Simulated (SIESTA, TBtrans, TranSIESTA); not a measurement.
**Transport through CO in line between two Pb chains (relaxed at zero bias, lead layers held)**

Aim: the current through CO in line between two Pb chains (relaxed at zero bias, lead layers held) as the bias grows, with the potential solved under bias. The current runs along the third cell vector; the first and last atoms are layers of the leads.

Main program and level: SIESTA 5.4.2, TranSIESTA 5.4.2 and TBtrans 5.4.2; PBE, numerical atomic orbitals (DZP), PseudoDojo norm-conserving files converted to PSML; Green functions with half-infinite leads, in the first sound run; inputs show where later runs differ.

Most raw output is cut from this account.

### 1. Set-up

The cell holds 12 atoms: 10 Pb, 1 C and 1 O. Its edges and angles: a = 9.000 Å, b = 9.000 Å, c = 31.290 Å, α = 90.0°, β = 90.0°, γ = 90.0°. Regions: left electrode layer, 3 atoms (3 Pb); scattering region, 6 atoms (4 Pb, 1 C and 1 O); right electrode layer, 3 atoms (3 Pb). Vacuum lies along a and b. The structure's axis is c.

### 2. Relaxing the channel

Contact distances set the coupling to the leads, so they are relaxed before any transport step; the lead layers are held so that they stay copies of the electrode cell.

Input file RELAX.fdf:

```
SystemLabel RELAX
NumberOfAtoms 12
NumberOfSpecies 3
%block ChemicalSpeciesLabel
  1 82 Pb
  2 6 C
  3 8 O
%endblock ChemicalSpeciesLabel
LatticeConstant 1.0 Ang
%block LatticeVectors
  9.000000 0.000000 0.000000
  0.000000 9.000000 0.000000
  0.000000 0.000000 31.290300
%endblock LatticeVectors
AtomicCoordinatesFormat Ang
%block AtomicCoordinatesAndAtomicSpecies
  4.500000 4.500000 1.450000 1
  4.500000 4.500000 4.350000 1
  4.500000 4.500000 7.250000 1
  4.500000 4.500000 10.150000 1
  4.500000 4.500000 13.050000 1
  4.500000 4.500000 15.120200 2
  4.500000 4.500000 16.280200 3
  4.500000 4.500000 18.240300 1
  4.500000 4.500000 21.140300 1
  4.500000 4.500000 24.040300 1
  4.500000 4.500000 26.940300 1
  4.500000 4.500000 29.840300 1
%endblock AtomicCoordinatesAndAtomicSpecies
XC.Functional GGA
XC.Authors PBE
PAO.BasisSize DZP
PAO.EnergyShift 0.01 Ry
PAO.SplitNorm 0.15
Mesh.Cutoff 300 Ry
ElectronicTemperature 800 K
Spin non-polarized
MaxSCFIterations 100
SCF.MustConverge false
SCF.DM.Tolerance 0.0002
SCF.H.Tolerance 0.002 eV
SCF.Mixer.Method Pulay
SCF.Mixer.Weight 0.1
SCF.Mixer.History 10
WriteMullikenPop 1
%block kgrid.MonkhorstPack
  1 0 0 0.0
  0 1 0 0.0
  0 0 3 0.0
%endblock kgrid.MonkhorstPack
MD.TypeOfRun Broyden
MD.Steps 40
MD.MaxForceTol 0.05 eV/Ang
MD.MaxDispl 0.15 Ang
Geometry.Must.Converge false
WriteForces true
WriteMDXmol true
%block Geometry.Constraints
  atom [1 -- 3]
  atom [10 -- 12]
%endblock Geometry.Constraints
```

Run with:

```sh
OMP_NUM_THREADS=1 mpirun -n 4 siesta RELAX.fdf > relax.out
```

Wall time 4.8 min (4 MPI ranks of Arm Neoverse V2, shared host); peak memory 1.3 GiB.

Relaxation path:

| step | energy less that of the first step (eV) |
| --- | --- |
| 1 | 0.0000 |
| 2 | -0.4290 |
| 3 | -0.8242 |
| 4 | -0.9988 |
| 5 | -1.1145 |
| 6 | -1.1817 |
| 7 | -1.1528 |
| 8 | -1.1321 |
| 9 | -1.1350 |
| 10 | -1.1442 |
| 11 | -1.1517 |
| 12 | -1.0090 |
| 13 | -1.0065 |
| 14 | -1.1850 |
| 15 | -1.1882 |
| 16 | -1.1901 |
| 17 | -1.1853 |
| 18 | -1.1480 |
| 19 | -1.1366 |
| 20 | -1.1791 |
| 21 | -1.1879 |

The atoms that moved most (Å):

| atom | dx | dy | dz | length |
| --- | --- | --- | --- | --- |
| Pb8 | 0.000 | 0.000 | 0.338 | 0.338 |
| Pb5 | 0.000 | 0.000 | -0.229 | 0.229 |
| Pb9 | 0.000 | 0.000 | 0.180 | 0.180 |
| C6 | 0.000 | 0.000 | -0.142 | 0.142 |
| Pb4 | 0.000 | 0.000 | -0.108 | 0.108 |
| O7 | 0.000 | 0.000 | -0.106 | 0.106 |

Final coordinates:

```xyz
12
Lattice="9.0000 0.0000 0.0000 0.0000 9.0000 0.0000 0.0000 0.0000 31.2903" Properties=species:S:1:pos:R:3
Pb    4.5000    4.5000    1.4500
Pb    4.5000    4.5000    4.3500
Pb    4.5000    4.5000    7.2500
Pb    4.5000    4.5000   10.0421
Pb    4.5000    4.5000   12.8207
C     4.5000    4.5000   14.9785
O     4.5000    4.5000   16.1743
Pb    4.5000    4.5000   18.5784
Pb    4.5000    4.5000   21.3207
Pb    4.5000    4.5000   24.0403
Pb    4.5000    4.5000   26.9403
Pb    4.5000    4.5000   29.8403
```

This step gave:

```yaml
free_energy: -19737.0493 eV
fermi_energy: -3.763 eV
orbitals: 206
largest_force_component_on_a_free_atom: 0.03203 eV/Å
geometry_steps: 22
```

The path lists 21 of the run's 22 geometries; the energy of the last one is missing from the table. From the first geometry to the last the energy changes by -1.19 eV.

### 3. The electrode

This step: PBE, numerical atomic orbitals (DZP), PseudoDojo norm-conserving files converted to PSML; periodic bulk run (SIESTA 5.4.2).

System of this step: principal layer of the lead. The cell holds 3 atoms: 3 Pb. Its edges and angles: a = 9.000 Å, b = 9.000 Å, c = 8.700 Å, α = 90.0°, β = 90.0°, γ = 90.0°. Vacuum lies along a and b. The structure's axis is c.

First the electrode alone: a periodic run of one principal layer, saved for the self-energies. Its Fermi level is the reference for all that follows.

Input file ELEC.fdf:

```
SystemLabel ELEC
NumberOfAtoms 3
NumberOfSpecies 3
%block ChemicalSpeciesLabel
  1 82 Pb
  2 6 C
  3 8 O
%endblock ChemicalSpeciesLabel
LatticeConstant 1.0 Ang
%block LatticeVectors
  9.000000 0.000000 0.000000
  0.000000 9.000000 0.000000
  0.000000 0.000000 8.700000
%endblock LatticeVectors
AtomicCoordinatesFormat Ang
%block AtomicCoordinatesAndAtomicSpecies
  4.500000 4.500000 1.450000 1
  4.500000 4.500000 4.350000 1
  4.500000 4.500000 7.250000 1
%endblock AtomicCoordinatesAndAtomicSpecies
XC.Functional GGA
XC.Authors PBE
PAO.BasisSize DZP
PAO.EnergyShift 0.01 Ry
PAO.SplitNorm 0.15
Mesh.Cutoff 300 Ry
ElectronicTemperature 300 K
Spin non-polarized
MaxSCFIterations 200
SCF.MustConverge true
SCF.DM.Tolerance 0.0001
SCF.H.Tolerance 0.001 eV
SCF.Mixer.Method Pulay
SCF.Mixer.Weight 0.1
SCF.Mixer.History 10
WriteMullikenPop 1
%block kgrid.MonkhorstPack
  1 0 0 0.0
  0 1 0 0.0
  0 0 36 0.0
%endblock kgrid.MonkhorstPack
Diag.ParallelOverK true
TS.HS.Save true
TS.DE.Save true
```

Run with:

```sh
OMP_NUM_THREADS=1 mpirun -n 4 siesta ELEC.fdf > main.lead.out
```

Elapsed: 4.7 s, on 4 MPI ranks; peak memory 0.82 GiB.

This step gave:

```yaml
free_energy: -5738.2274 eV
fermi_energy: -3.769 eV
orbitals: 54
largest_coupling_past_the_next_principal_layer: 0 eV
```

SIESTA lists orbital radii in bohr. The longest on the lead's atoms, 7.64 bohr, is 4.04 Å, so two such orbitals overlap up to 8.09 Å; the nearest atoms of layers two apart are 11.60 Å apart. The projectors of the pseudopotentials let the Hamiltonian reach a little farther than the overlap.

A principal layer may touch only the next one. The stored Hamiltonian has no element past the next layer.

### 4. The junction at zero bias, case first run

This step: PBE, numerical atomic orbitals (DZP), PseudoDojo norm-conserving files converted to PSML; open system by non-equilibrium Green functions (TranSIESTA 5.4.2).

System of this step: CO in line between two Pb chains as built, then relaxed. The cell holds 12 atoms: 10 Pb, 1 C and 1 O. Cell: a = 9.000 Å, b = 9.000 Å, c = 31.290 Å, α = 90.0°, β = 90.0°, γ = 90.0°. Regions: left electrode layer, 3 atoms (3 Pb); scattering region, 6 atoms (4 Pb, 1 C and 1 O); right electrode layer, 3 atoms (3 Pb). Vacuum lies along a and b. The structure's axis is c.

The scattering region is made self-consistent with the leads attached; the density comes from a contour in the complex plane, and the charge is free to flow in or out.

Input file DEV.fdf:

```
SystemLabel DEV
NumberOfAtoms 12
NumberOfSpecies 3
%block ChemicalSpeciesLabel
  1 82 Pb
  2 6 C
  3 8 O
%endblock ChemicalSpeciesLabel
LatticeConstant 1.0 Ang
%block LatticeVectors
  9.000000 0.000000 0.000000
  0.000000 9.000000 0.000000
  0.000000 0.000000 31.290300
%endblock LatticeVectors
AtomicCoordinatesFormat Ang
%block AtomicCoordinatesAndAtomicSpecies
  4.500000 4.500000 1.450000 1
  4.500000 4.500000 4.350000 1
  4.500000 4.500000 7.250000 1
  4.500000 4.500000 10.042109 1
  4.500000 4.500000 12.820697 1
  4.500000 4.500000 14.978481 2
  4.500000 4.500000 16.174334 3
  4.500000 4.500000 18.578396 1
  4.500000 4.500000 21.320671 1
  4.500000 4.500000 24.040300 1
  4.500000 4.500000 26.940300 1
  4.500000 4.500000 29.840300 1
%endblock AtomicCoordinatesAndAtomicSpecies
XC.Functional GGA
XC.Authors PBE
PAO.BasisSize DZP
PAO.EnergyShift 0.01 Ry
PAO.SplitNorm 0.15
Mesh.Cutoff 300 Ry
ElectronicTemperature 300 K
Spin non-polarized
MaxSCFIterations 200
SCF.MustConverge true
SCF.DM.Tolerance 0.002
SCF.H.Tolerance 0.03 eV
TS.SCF.DM.Tolerance 0.0001
TS.SCF.H.Tolerance 2.205e-04 Ry
SCF.Mixer.Method Pulay
SCF.Mixer.Weight 0.1
SCF.Mixer.History 10
WriteMullikenPop 1
%block kgrid.MonkhorstPack
  1 0 0 0.0
  0 1 0 0.0
  0 0 5 0.0
%endblock kgrid.MonkhorstPack
%block TS.Elecs
  Left
  Right
%endblock TS.Elecs
%block TS.Elec.Left
  HS ELEC.TSHS
  DM-init bulk
  chemical-potential Left
  semi-inf-direction -A3
  electrode-position 1
  bulk true
  Eta 0.0001 eV
  Out-of-core true
  tbt.Out-of-core false
%endblock TS.Elec.Left
%block TS.Elec.Right
  HS ELEC.TSHS
  DM-init bulk
  chemical-potential Right
  semi-inf-direction +A3
  electrode-position end -1
  bulk true
  Eta 0.0001 eV
  Out-of-core true
  tbt.Out-of-core false
%endblock TS.Elec.Right
%block TS.ChemPots
  Left
  Right
%endblock TS.ChemPots
%block TS.ChemPot.Left
  mu V/2
  contour.eq
    begin
      C-Left
      T-Left
    end
%endblock TS.ChemPot.Left
%block TS.Contour.C-Left
  part circle
  from -40.0 eV + V/2 to -10 kT + V/2
  points 25
  method g-legendre
%endblock TS.Contour.C-Left
%block TS.Contour.T-Left
  part tail
  from prev to inf
  points 10
  method g-fermi
%endblock TS.Contour.T-Left
%block TS.ChemPot.Right
  mu -V/2
  contour.eq
    begin
      C-Right
      T-Right
    end
%endblock TS.ChemPot.Right
%block TS.Contour.C-Right
  part circle
  from -40.0 eV - V/2 to -10 kT - V/2
  points 25
  method g-legendre
%endblock TS.Contour.C-Right
%block TS.Contour.T-Right
  part tail
  from prev to inf
  points 10
  method g-fermi
%endblock TS.Contour.T-Right
TS.Elecs.Neglect.Principal true
TS.Contours.Eq.Pole 2.5 eV
%block TS.Contours.nEq
  neq
%endblock TS.Contours.nEq
%block TS.Contour.nEq.neq
  part line
  from -|V|/2 - 5 kT to |V|/2 + 5 kT
  delta 0.02 eV
  method mid-rule
%endblock TS.Contour.nEq.neq
SaveElectrostaticPotential true
DM.UseSaveDM true
SolutionMethod transiesta
TS.Voltage 0 eV
TS.SCF.dQ.Converge false
TS.Contours.nEq.Eta 0.005 eV
```

Run with:

```sh
OMP_NUM_THREADS=1 mpirun -n 4 siesta DEV.fdf > main.scf0.out
```

Wall time 25 s (4 MPI ranks); peak memory 1.3 GiB.

This step gave:

```yaml
orbitals: 206
excess_charge_of_the_open_region: 0.0602 e
```

The open region is not held to a fixed charge; it ends 0.060 electron over neutrality, which can shift levels. The largest force on an atom between the electrode layers and over 3 Å from them is 0.43 eV/Å.

### 5. Transmission at zero bias, case first run

This step: PBE, numerical atomic orbitals (DZP), PseudoDojo norm-conserving files converted to PSML; open system by non-equilibrium Green functions (TBtrans 5.4.2).

With the Hamiltonian fixed, the transmission follows on an energy grid along the real axis; no further self-consistency is needed.

Input file TBT.fdf:

```
TS.Voltage 0 eV
%block TBT.k
  1 0 0 0.0
  0 1 0 0.0
  0 0 1 0.0
%endblock TBT.k
%block TBT.Contour.line
  from -2.0125 eV to 2.0125 eV
  delta 0.025 eV
  method mid-rule
%endblock TBT.Contour.line
TBT.T.Bulk true
TBT.DOS.Gf true
TBT.T.Eig 3
TBT.Elecs.Eta 0.0001 eV
TBT.DOS.A true
TBT.Current.Orb true
%include DEV.fdf
```

Run with:

```sh
OMP_NUM_THREADS=1 mpirun -n 4 tbtrans TBT.fdf > main.tbt0.out
```

Wall time 1.4 s (4 MPI ranks); peak memory 0.18 GiB.

This step gave:

| Item | Value |
| --- | --- |
| transmission at the Fermi level | 1.117 |
| open channels of the lead | 2.999 |
| conductance | 1.115 G₀ |
| thermopower | -1.673 μV/K |

One spin. Transmission against energy, zero at the Fermi level:

| energy (eV) | transmission |
| --- | --- |
| -2.000 | 0.0196 |
| -1.800 | 0.0282 |
| -1.600 | 0.0367 |
| -1.400 | 0.0448 |
| -1.200 | 0.0521 |
| -1.000 | 0.0583 |
| -0.800 | 0.0630 |
| -0.675 | 1.23 |
| -0.600 | 1.07 |
| -0.400 | 0.945 |
| -0.200 | 1.03 |
| 0.000 | 1.12 |
| 0.100 | 1.13 |
| 0.200 | 1.12 |
| 0.400 | 1.05 |
| 0.600 | 0.931 |
| 0.800 | 0.818 |
| 1.000 | 0.724 |
| 1.200 | 0.656 |
| 1.400 | 0.613 |
| 1.600 | 0.590 |
| 1.800 | 0.580 |
| 2.000 | 0.575 |

Mulliken DOS an atom, one spin over height of the atomic layer and energy from the Fermi level.

Ten even steps from '0' (0.01 states/eV) to '9' (1.60 states/eV), each cell a mean:
```
211022
211022
311021
311021
311031
311031
311030
311041
221041
232041
132052
142053
251054
561067
982068
000000
000000
000000
000000
000000
000000
000000
```
Columns: height of the atomic layer (Å) from 10.0 to 21.3 (not evenly spaced); rows upwards: energy from the Fermi level (eV) from -2 to 2.

One spin. Open channels of the lead against energy, zero at the Fermi level:

energy (eV), open channels of the lead and a bar from the least value:
```
   -2.000       1.00 
   -1.800       1.00 
   -1.600       1.00 
   -1.400       1.00 
   -1.200       1.00 
   -1.000       1.00 
   -0.800       1.00 
   -0.600       3.00 ##############################
   -0.400       3.00 ##############################
   -0.200       3.00 ##############################
    0.000       3.00 ##############################
    0.200       3.00 ##############################
    0.400       3.00 ##############################
    0.600       3.00 ##############################
    0.800       3.00 ##############################
    1.000       3.00 ##############################
    1.200       3.00 ##############################
    1.400       3.00 ##############################
    1.600       3.00 ##############################
    1.800       3.00 ##############################
    2.000       3.00 ##############################
```

The density of states, device has structure finer than the step of the table below, so its rows give means over 0.2 eV, whole bins alone (the curve runs from -2 to 2 eV). Peaks (eV: height): -0.68: 8.58.

One spin; device region. Table of density of states, device by energy, zero at the Fermi level; means over each step:

| energy (eV) | density of states, device (states/eV) |
| --- | --- |
| -1.8 | 0.211 |
| -1.6 | 0.245 |
| -1.4 | 0.274 |
| -1.2 | 0.298 |
| -1.0 | 0.316 |
| -0.8 | 0.513 |
| -0.6 | 6.07 |
| -0.4 | 4.07 |
| -0.2 | 3.20 |
| 0.0 | 2.74 |
| 0.2 | 2.46 |
| 0.4 | 2.26 |
| 0.6 | 2.12 |
| 0.8 | 2.00 |
| 1.0 | 1.92 |
| 1.2 | 1.87 |
| 1.4 | 1.83 |
| 1.6 | 1.79 |
| 1.8 | 1.76 |

Table of eigenchannel transmission by energy, zero at the Fermi level:

| energy (eV) | channel 1 | channel 2 | channel 3 |
| --- | --- | --- | --- |
| -2.000 | 0.0196 | 2.4e-14 | 0 |
| -1.900 | 0.0239 | 2.5e-14 | 0 |
| -1.800 | 0.0282 | 2.7e-14 | 0 |
| -1.700 | 0.0324 | 2.9e-14 | 0 |
| -1.600 | 0.0367 | 3.1e-14 | 2.3e-14 |
| -1.500 | 0.0408 | 5.9e-14 | 5.9e-14 |
| -1.400 | 0.0448 | 1.6e-13 | 1.6e-13 |
| -1.300 | 0.0486 | 4.3e-13 | 4.3e-13 |
| -1.200 | 0.0521 | 1.3e-12 | 1.3e-12 |
| -1.100 | 0.0554 | 4.8e-12 | 4.8e-12 |
| -1.000 | 0.0583 | 2.3e-11 | 2.3e-11 |
| -0.900 | 0.0609 | 1.7e-10 | 1.7e-10 |
| -0.800 | 0.0630 | 3.5e-9 | 3.5e-9 |
| -0.700 | 0.0649 | 6.0e-4 | 6.0e-4 |
| -0.600 | 0.500 | 0.500 | 0.0663 |
| -0.500 | 0.443 | 0.443 | 0.0674 |
| -0.400 | 0.438 | 0.438 | 0.0682 |
| -0.300 | 0.455 | 0.455 | 0.0687 |
| -0.200 | 0.481 | 0.481 | 0.0689 |
| -0.100 | 0.506 | 0.506 | 0.0688 |
| 0.000 | 0.524 | 0.524 | 0.0686 |
| 0.100 | 0.532 | 0.532 | 0.0682 |
| 0.200 | 0.527 | 0.527 | 0.0676 |
| 0.300 | 0.512 | 0.512 | 0.0669 |
| 0.400 | 0.490 | 0.490 | 0.0661 |
| 0.500 | 0.463 | 0.463 | 0.0653 |
| 0.600 | 0.433 | 0.433 | 0.0644 |
| 0.700 | 0.405 | 0.405 | 0.0636 |
| 0.800 | 0.377 | 0.377 | 0.0627 |
| 0.900 | 0.353 | 0.353 | 0.0618 |
| 1.000 | 0.332 | 0.332 | 0.0610 |
| 1.100 | 0.313 | 0.313 | 0.0602 |
| 1.200 | 0.298 | 0.298 | 0.0595 |
| 1.300 | 0.287 | 0.287 | 0.0588 |
| 1.400 | 0.278 | 0.278 | 0.0582 |
| 1.500 | 0.271 | 0.271 | 0.0577 |
| 1.600 | 0.267 | 0.267 | 0.0573 |
| 1.700 | 0.264 | 0.264 | 0.0570 |
| 1.800 | 0.262 | 0.262 | 0.0567 |
| 1.900 | 0.261 | 0.261 | 0.0566 |
| 2.000 | 0.259 | 0.259 | 0.0565 |

The conductance is 1.11 G0. The largest eigenchannels at the Fermi level pass 0.52, 0.52 and 0.069. By hand: With G0 = 2e²/h = 77.48 µS, G = 1.11 × 77.48 µS = 86.4 µS, a resistance of 11.6 kΩ. Mott's formula S = −(π²k²T/3e) d ln T/dE has the factor 7.33 µV/K × eV at 300 K; T(−0.05 eV) = 1.102 and T(+0.05 eV) = 1.128 give a slope of 0.233 per eV and S ≈ -1.71 µV/K, against -1.67 from the full integral. The shot noise follows from the channels: F = ΣT(1 − T)/ΣT = 0.563 / 1.12 = 0.50.

### 6. The open system under bias, bias 0.25 V

This step: PBE, numerical atomic orbitals (DZP), PseudoDojo norm-conserving files converted to PSML; open system by non-equilibrium Green functions (TranSIESTA 5.4.2).

The lower lead's level is set to +0.125 eV and the upper one's to -0.125 eV. The run starts from the density of the voltage before, since a large jump in bias often fails to converge.

DEV.fdf, as its differences from that of step 4:

```diff
@@ -37,3 +37,3 @@
 Spin non-polarized
-MaxSCFIterations 200
+MaxSCFIterations 120
 SCF.MustConverge true
@@ -42,6 +42,6 @@
 TS.SCF.DM.Tolerance 0.0001
-TS.SCF.H.Tolerance 2.205e-04 Ry
+TS.SCF.H.Tolerance 3.675e-04 Ry
 SCF.Mixer.Method Pulay
 SCF.Mixer.Weight 0.1
-SCF.Mixer.History 10
+SCF.Mixer.History 4
 WriteMullikenPop 1
@@ -136,3 +136,3 @@
 SolutionMethod transiesta
-TS.Voltage 0 eV
+TS.Voltage 0.25 eV
 TS.SCF.dQ.Converge false
```

Run with:

```sh
OMP_NUM_THREADS=1 mpirun -n 4 siesta DEV.fdf > main.scf0.25.out
```

It took 16 s on 4 MPI ranks; peak memory 1.2 GiB.

This step gave:

| Item | Value |
| --- | --- |
| excess charge of the open region | 0.0592 e |

Electrostatic, mean over the points within 1.5 Å of the atoms' projections. Table of potential energy less that at 0 V, bias 0.25 V by z:

z (Å), potential energy less that at 0 V, bias 0.25 V (eV) and a bar from the least value:
```
        0      0.125 #############################
        2      0.117 ############################
        4      0.110 ############################
        6      0.109 ############################
        8      0.129 ##############################
       10      0.034 ###################
       12      0.068 #######################
       14      0.084 #########################
       16      0.032 ##################
       18     -0.104 ##
       20     -0.102 ##
       22     -0.087 ####
       24     -0.121 
       26     -0.109 #
       28     -0.113 #
       30     -0.120
```

The open region is not held to a fixed charge; it ends 0.059 electron over neutrality, which can shift levels. Over a third of the bias falls in the electrode layers or within 2 Å of them; a longer scattering region was not tried.

### 7. Transmission and current under bias, bias 0.25 V

This step: PBE, numerical atomic orbitals (DZP), PseudoDojo norm-conserving files converted to PSML; open system by non-equilibrium Green functions (TBtrans 5.4.2).

The transmission is formed anew from the Hamiltonian under bias, and the current is its integral weighted by the difference of the leads' Fermi functions.

TBT.fdf, as its differences from that of step 5:

```diff
@@ -1,2 +1,2 @@
-TS.Voltage 0 eV
+TS.Voltage 0.25 eV
 %block TBT.k
```

Run with:

```sh
OMP_NUM_THREADS=1 mpirun -n 4 tbtrans TBT.fdf > main.tbt0.25.out
```

It took 1.4 s on 4 MPI ranks; peak memory 0.19 GiB.

This step gave:

```yaml
transmission_at_the_fermi_level: 1.097
current: 2.11e-5 A, both spins
```

One spin; bias 0.25 V. Table of transmission by energy, zero at the mean Fermi level:

| energy (eV) | transmission |
| --- | --- |
| -2.000 | 0.0194 |
| -1.800 | 0.0281 |
| -1.600 | 0.0366 |
| -1.400 | 0.0446 |
| -1.200 | 0.0518 |
| -1.000 | 0.0578 |
| -0.800 | 0.0624 |
| -0.600 | 0.0804 |
| -0.400 | 0.849 |
| -0.200 | 0.956 |
| 0.000 | 1.10 |
| 0.200 | 1.16 |
| 0.400 | 1.10 |
| 0.600 | 0.963 |
| 0.800 | 0.819 |
| 1.000 | 0.702 |
| 1.200 | 0.620 |
| 1.400 | 0.572 |
| 1.600 | 0.549 |
| 1.800 | 0.547 |
| 2.000 | 0.560 |

The current is 21.1 μA for both spins, so I/V is 1.09 G0. TBtrans prints one spin, half of that. By hand: Landauer's sum over the window from -0.125 to 0.125 eV: T at five even points is 1.01, 1.06, 1.10, 1.13, 1.15, Simpson's rule gives a mean of 1.09, and I ≈ 77.48 µS × 1.09 × 0.25 V = 21.1 μA, with sharp Fermi edges.

(Continued in part 2 of 3.)

[Logs are printed without paths, hosts, clocks, repeated set-up lines and the standing remarks that a program may print on its own settings, such as how far it seeks lower states.]

[Hosts, paths, dates, database ids (printed as entryN), source tags and the programs' standing remarks are cut or masked in the printed files.]
